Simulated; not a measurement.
# Generalised stacking fault on (112) of a Nb-Li solid solution (54 atoms): cheaper and dearer calculations compared, part 3 of 3

Aim: see how far forces, energy and pressure of generalised stacking fault on (112) of a Nb-Li solid solution (54 atoms) move when the settings change, and what each change costs. A setting counts as converged where the r.m.s. difference of forces stays under 1 % of the r.m.s. force.

Kohn-Sham DFT, PBE, PAW (set soft_2), plane waves.

The cell: 30 Nb and 24 Li. The cell is under 6 Å thick along one periodic direction. The host structure and its lattice constant were typed by rule, without a check against the phase diagram.

So far. Step 9 (Cutoff 250 eV): Forces differ from the reference by 20 meV/Å r.m.s., 4.1 % of their size, over a tolerance of 1 %; the energy by +195 meV/atom and the pressure by -0.20 GPa. The setting is coarser than the default on purpose. Step 10 (Own harder PAW set (780 eV)): Forces differ from the reference by 0.14 meV/Å r.m.s., 0.028 % of their size. It took 87 s and 12 cycles; the reference's time can't be set against it, since the two runs asked for unlike analyses.

## Step 11: Other settings

Changed here: hamiltonian.pseudopotentials.kind = "nc" and scf.lower_state_search = "standard".

This step: Kohn-Sham DFT, PBE, norm-conserving pseudopotentials, plane waves.

Input file input.yaml:

```yaml
crystal:
  lattice:
    - [8.82021, 0.0, 0.0]
    - [0.0, 4.80111, 0.0]
    - [1.96003, 0.0, 25.14732]
  atoms:
    [... the 54 atom lines of step 2 ...]
kpoints:
  mp_grid: { grid: [2, 4, 1] }
hamiltonian:
  xc: pbe
  pseudopotentials: { kind: nc }
scf:
  occupations: { method: fermi_dirac, width: 0.1 }
  lower_state_search: standard
output:
  forces: true
  stress: true
  populations: intrinsic
  dos:
    method: { smearing: { sigma: 0.15 } }
    de: 0.1
    projected: { site_lists: { Li: [Li], Nb: [Nb] } }
  eigenvalues: true
```

On the command line:

```bash
> dft run input.yaml --threads 8 --pin off --max-ram 15872MiB --backend cpu --events-out ev --progress --plain --runs-dir out
```

Numbers of over 12 decimals in the logs are rounded to 6 here.

Output:

```text
[...]
Crystal: 54 atoms, lattice volume = 1064.908 Å³
Basis set: ecut = 1115.666836 eV, 89997 PW (Γ), exchange–correlation on 200×108×576 points (8 copies of the dense FFT grid, shifted against one another)
Bands: 285, of which v1, the nominal top of the filled ones, is band 231 counted from 1 (230 counted from 0)
Symmetry: 1 space group operations
[...]
k-points: 6 of 8 (time reversal used)
[...]
SCF iter   1: F=—  HF=-58915.991573 eV  |F-HF|=—  |Δ(HF+E_count)|=         —  Δρ=7.88e-2  dr2=1.77e2  ethr=3.10e-3  ⟨swp⟩=13.0  Hψ=9946  notcnv=0
[...]
SCF iter  18: F=—  HF=-58882.509102 eV  |F-HF|=—  |Δ(HF+E_count)|=   2.24e-8  Δρ=2.19e-6  dr2=2.40e-7  ethr=2.37e-10  ⟨swp⟩=1.0  Hψ=1710  notcnv=0
SCF iter  19: F=-58882.509102 eV  HF=-58882.509102 eV  |F-HF|=2.72e-8  |Δ(HF+E_count)|=   3.46e-9  Δρ=1.14e-6  dr2=3.55e-8  ethr=2.16e-11  ⟨swp⟩=15.5  Hψ=8824  notcnv=0
SCF 1 converged in 19 iterations: F = -58882.509102 eV  dr2 = 3.55e-8
SCF converged after 19 iterations
Free energy (F): -58882.509102 eV
[...]
Internal energy: -58880.366655 eV  (E = F + TS)
E sigma→0 (E₀):  -58881.437878 eV
Entropy (-TS):   -2.142447 eV (-39.675 meV/atom)
Fermi energy:    9.273370 eV
[...]
Σ components = -58882.509102   (vs F -58882.509102, Δ=0.00e0)
--- Forces (eV/Å), atoms counted from 1 ---
  atom   1  Nb    -0.11087184     0.03037134     0.01552994
  atom   2  Nb     1.12433314    -0.01167297     0.36998839
  atom   3  Li    -0.08529187    -0.06874544    -0.05167996
  atom   4  Nb    -1.58581276     0.09033735    -0.18403172
[...]
atom  54  Li     0.07096356     0.00157239     0.14145801
  max |Σ_I F_I| component: 4.92e-5 eV/Å
--- Stress (GPa, compression-positive) ---
      -11.295435       0.029572       0.238020
        0.029572      -9.243674       0.042115
        0.238020       0.042115     -10.147086
  P = ⅓ Tr σ = -10.2287 GPa (-102.287 kbar)
--- Band table (eV; the first three rows and the last of 6) ---
[...]
--- intrinsic populations: 54 sites ---
  site symbol       q [e]
     0     Nb     13.1406
     1     Nb     13.3672
     2     Li      2.6392
[...]
53     Li      2.6439
  spilling = 0.000000 (of n_electrons = 462.000000)
```

It took 2.4 min on 8 threads of Intel Xeon Platinum 8488C (Sapphire Rapids), shared host; peak memory 12 GiB.

Forces differ from the reference by 0.58 meV/Å r.m.s., 0.12 % of their size. It took 2.4 min and 19 cycles; the reference's time can't be set against it, since the two runs asked for unlike analyses.

## Step 12: Cost against change

Each row is set against the plane-wave reference (Kohn-Sham DFT, PBE, PAW (set soft_2), plane waves; r.m.s. force component 0.485 eV/Å). Energies are set beside the reference only for runs with its functional, potentials and electron count. The program adds a Pulay correction for the finite basis to its stress, so pressure follows the cutoff otherwise than in a code without one. Times are for 8 threads of Intel Xeon Platinum 8488C (Sapphire Rapids), shared host. The reference's time includes the DOS and grids, which some other runs skip.

```
                                                                             run  Δ force, r.m.s. (meV/Å)  share of r.m.s. force (%)  Δ energy (meV/atom)  Δ pressure (GPa)  cycles     time  host memory (GiB)
                                                                       reference                        -                          -                    -                 -       9     27 s                5.7
                                                           support functions low                     1.02                      0.211               -0.552             0.015      16     56 s                2.1
                                                                 functional RPBE                     22.6                       4.66                    -              1.71       9     26 s                5.7
                                                                   dispersion D4                     6.64                       1.37                    -             -1.13       9     25 s                5.7
                                                          support functions high                    0.103                     0.0213               -0.411           -0.0022      23  2.5 min                3.7
                                                                  functional LDA                     95.9                       19.8                    -             -4.53       9     25 s                5.6
                                                                   Γ point alone                      630                        130                 -199             -2.06      10    3.8 s                1.4
                                                                   cutoff 250 eV                     20.0                       4.12                  195            -0.205       9     13 s                3.2
                                                     own harder PAW set (780 eV)                    0.138                     0.0284                    -           -0.0011      12     87 s                 12
hamiltonian.pseudopotentials.kind = "nc" and scf.lower_state_search = "standard"                    0.585                      0.121                    -            0.0054      19  2.4 min                 12
```

## Step 13: What the reference run shows

With the settings judged, the reference run is read for its physics.

Length of the force by element:

```
element  coordination  atoms  mean length of the force (eV/Å)  spread   least   most
     Li           all     24                            0.205   0.102  0.0599  0.458
     Nb           all     30                            0.862   0.698   0.118   2.42
```

States in the cell by windows of 0.5 eV, zero at the Fermi level; the larger projections on atomic orbitals stand beside the total:

```
from (eV)  to (eV)  total  Nb d  Nb s  Li s
      -10     -5.5    0.0   0.0   0.0   0.0
     -5.5       -5    0.2   0.0   0.2   0.0
       -5     -4.5    1.2   0.0   1.0   0.2
     -4.5       -4    2.7   0.1   2.0   0.5
       -4     -3.5    3.6   0.3   2.3   0.9
     -3.5       -3    6.4   1.3   3.7   1.2
       -3     -2.5   13.8   7.0   4.8   1.8
     -2.5       -2   21.0  14.9   3.3   2.4
       -2     -1.5   26.2  20.8   2.5   2.4
     -1.5       -1   32.3  27.8   1.7   2.0
       -1     -0.5   36.3  31.5   1.6   2.0
     -0.5        0   33.4  28.0   1.7   1.8
        0      0.5   27.8  22.3   1.6   1.7
      0.5        1   24.4  19.1   1.3   1.2
```

The stored curve holds about 177 of the 462 electrons; the rest, give or take the few that broadening carries across the Fermi level, lie in deeper levels below its range.

The levels nearest the highest filled one (over half full), pooled over k-points and spins:

```
level less the highest filled one (eV)  occupation
                               -0.0178        1.11
                               -0.0147        1.09
                               -0.0072        1.06
                               -0.0018        1.03
                               -0.0013        1.03
                                     0        1.02
                                0.0114       0.963
                                0.0123       0.959
                                0.0141        0.95
                                0.0145       0.947
                                0.0168       0.936
                                0.0358       0.842
```

Valence density in the ca plane at fractional y = 0.000, with atoms of Nb and Li within 0.2 Å of it. It is the smooth field of the valence electrons, not physical close to the nuclei.

Ten even steps from '0' (0.0 e/Å³) to '9' (7.5 e/Å³), each cell a mean:
```
00141000000000001566300000000000122100014541
00394000000000000244100000000000000000036662
00131000001100000011000003510000000000025652
00000000035530000000000005920000000000002431
00000000146651000000000001200000122100000100
00000000036641000010000000000001465300000000
00000000013320001343100000000001566410000000
00000000000000002566300000000000366300001110
00131000000000001566300000000000122100014541
00494000000000000244200013320000000000026662
00131000001100000011000036641000000000025662
00000000025530000000000036652000000000002431
00000000146651000000000014541000122100000100
00000000036641000010000001210001465300000000
00000000013420001343100000000001566410000000
00000000000000002566200000000000366310001110
00131000000000002566300000000000122100014541
00494000000000000244100000000000000000026662
00131000000000000011000003610000000000025652
00000000001100000000000004920000000000002331
00000000006810000000000001200000122100000000
00000000004610000011000000000001465300000000
00000000000000001343100000000001566410000000
00000000000000001566300000000000366310001110
```
Columns run along c (16.0 Å, from fractional 0.29 to 0.92 of the cell), rows up along a (8.8 Å). Atoms in or near the plane, at fractional coordinates: Li at (0.33, 0.59), Li at (0.33, 0.26), Li at (0.33, 0.93), Nb at (0.44, 0.79), Nb at (0.44, 0.46), Li at (0.44, 0.12), Nb at (0.55, 0.66), Nb at (0.55, 0.32), Nb at (0.55, 0.99), Nb at (0.66, 0.52), Li at (0.66, 0.19), Li at (0.66, 0.85), Nb at (0.77, 0.72), Nb at (0.77, 0.38) and more.

Electrostatic potential energy in the ca plane at fractional y = 0.000, with atoms of Nb and Li within 0.2 Å of it. With pseudopotentials it is smooth inside the atoms' cores, unlike the true potential.

Ten even steps from '0' (-70 eV) to '9' (12 eV), each cell a mean:
```
99999999999999999999986679999999999861003799
99999987799999999999985468999988999974225899
99999975579999999999997679998756799998778999
89999975579998878899999899997411479999999999
68999987789997434789999999996200169999999999
68999999999985100489999999997300269987678999
79999999999985100379999999998643589974236899
99999999999997311589999899999887899851003799
99999999999999766899986679999999999861003799
99999987799999999999986568999988999974225899
78999975579999999999997679998766799998778998
36899975579999878999999899997411479999999998
03799997789997434799999999997200169999999998
03799999999985100489999999997300269987778999
25899999999985000379999999998633589974236899
78999999999997311589998899999887899851004899
99999977789998766799986679999999999851003799
99999742258999988999985468999999999974225899
78999620027999999999997679999999999998678999
36899720026999999999999899999877899999999999
04899852247999888999999999999755799999999999
03799986678998756899999999999865799987678999
25899999999998655899999999999988899974236899
78999999999999867899998899999999999851003799
```
Columns run along c (16.0 Å, from fractional 0.00 to 0.63 of the cell; values clipped at the 3rd and 97th percentile), rows up along a (8.8 Å). Atoms in or near the plane, at fractional coordinates: Li at (0.11, 0.86), Li at (0.11, 0.53), Nb at (0.11, 0.20), Nb at (0.22, 0.73), Nb at (0.22, 0.40), Li at (0.22, 0.06), Li at (0.33, 0.59), Li at (0.33, 0.26), Li at (0.33, 0.93), Nb at (0.44, 0.79), Nb at (0.44, 0.46), Li at (0.44, 0.12), Nb at (0.55, 0.66), Nb at (0.55, 0.32) and more.

Within 0.4 eV of the Fermi level the largest share is Nb d (88 % of the projected weight).

## Step 14: Structure statistics

These statistics describe the geometry on which the runs were made.

Density 4.61 g/cm³, 19.72 Å³ an atom.

Pair distribution functions g(r), in bins of 0.2 Å:

```
r (Å)  total  Nb-Nb  Nb-Li  Li-Li
 2.80   0.25   0.34   0.29   0.00
 3.00   6.85   6.55   7.10   6.65
 3.20   0.18   0.19   0.12   0.30
 3.40   3.79   4.09   3.37   4.36
 3.60   0.14   0.15   0.09   0.23
 3.80   0.00   0.00   0.00   0.00
 4.00   0.04   0.11   0.00   0.00
 4.20   0.17   0.22   0.14   0.17
 4.40   0.00   0.00   0.00   0.00
 4.60   0.00   0.00   0.00   0.00
 4.80   3.71   4.53   2.68   5.02
 5.00   0.26   0.15   0.40   0.11
 5.20   0.00   0.00   0.00   0.00
 5.40   0.18   0.20   0.16   0.20
 5.60   5.29   5.11   5.53   5.02
 5.80   1.78   1.81   1.74   1.84
 6.00   0.20   0.19   0.18   0.25
 6.20   0.00   0.00   0.00   0.00
 6.40   0.30   0.37   0.23   0.36
 6.60   0.08   0.13   0.06   0.07
 6.80   0.94   0.84   1.07   0.80
 7.00   0.11   0.15   0.05   0.18
 7.20   0.00   0.00   0.00   0.00
 7.40   3.15   3.11   3.18   3.15
 7.60   2.97   2.91   3.00   2.96
 7.80   0.14   0.16   0.14   0.15
```

Local excerpt of 8 atoms (numbers count through the whole input) about Li6, picked at random; x, y, z are measured from there.

```
atom      x      y      z  distance (Å)     Fx     Fy  Fz (eV/Å)
 Li6   0.00   0.00   0.00          0.00   0.05   0.00       0.04
 Nb2  -0.02  -2.40  -1.60          2.88   1.13  -0.01       0.37
 Nb2  -0.02   2.40  -1.60          2.89   1.13  -0.01       0.37
 Nb9   0.96   2.40   1.40          2.94   1.43   0.02      -1.32
 Nb4  -2.94  -0.02  -0.02          2.94  -1.59   0.09      -0.18
 Nb5   2.94   0.00  -0.01          2.94   0.34  -0.03      -0.16
 Nb9   0.96  -2.41   1.40          2.94   1.43   0.02      -1.32
Li12  -0.99  -0.01   2.78          2.95   0.03   0.01      -0.13
```

## Step 15: Results

```yaml
free_energy_per_atom: -2619.4991 eV/atom
density: 4.606 g/cm³
pressure: -10.23 GPa
r_m_s_force_component: 0.4855 eV/Å
wall_time_of_the_10_dft_runs: 9.3 min
```

No finished run tests a higher cutoff or a denser k-mesh on its own, so convergence there is open, and in a cell without a clear gap sampling can be the largest error. Of the numerical variants, support functions high (0.021 %) and support functions low (0.21 %) stay within 1 % of the reference; cutoff 250 eV (4.1 %) and Γ point alone (130 %) lie over 1 %. Among the changes of functional, dispersion, potentials or spin set against this reference that can be judged, functional LDA moves the forces most, by 96 meV/Å r.m.s. (20 %). Left aside here: hamiltonian.pseudopotentials.kind = "nc" and scf.lower_state_search = "standard" (0.58 meV/Å). At 54 atoms the fastest of the runs at a preset level, support functions low, takes roughly 2.0 times the time of plane waves (whose run also made extra analyses, so the like-for-like ratio is larger), in 16 SCF cycles against 9. Differences between support functions and plane waves include what basis error the plane-wave run still has.

140 levels are partly filled, by over 2 % (on the run's k-points), as in a metal.

**Limits.** The geometry was built by rule, was displaced at random and isn't relaxed at this level: its force components are 0.49 eV/Å r.m.s. The pressure of -10 GPa shows the cell to be stretched for this functional.

[Logs are printed without paths, hosts, clocks, repeated set-up lines and the standing remarks that a program may print on its own settings, such as how far it seeks lower states.]

[Hosts, paths, dates, database ids (printed as entryN), source tags and the programs' standing remarks are cut or masked in the printed files.]
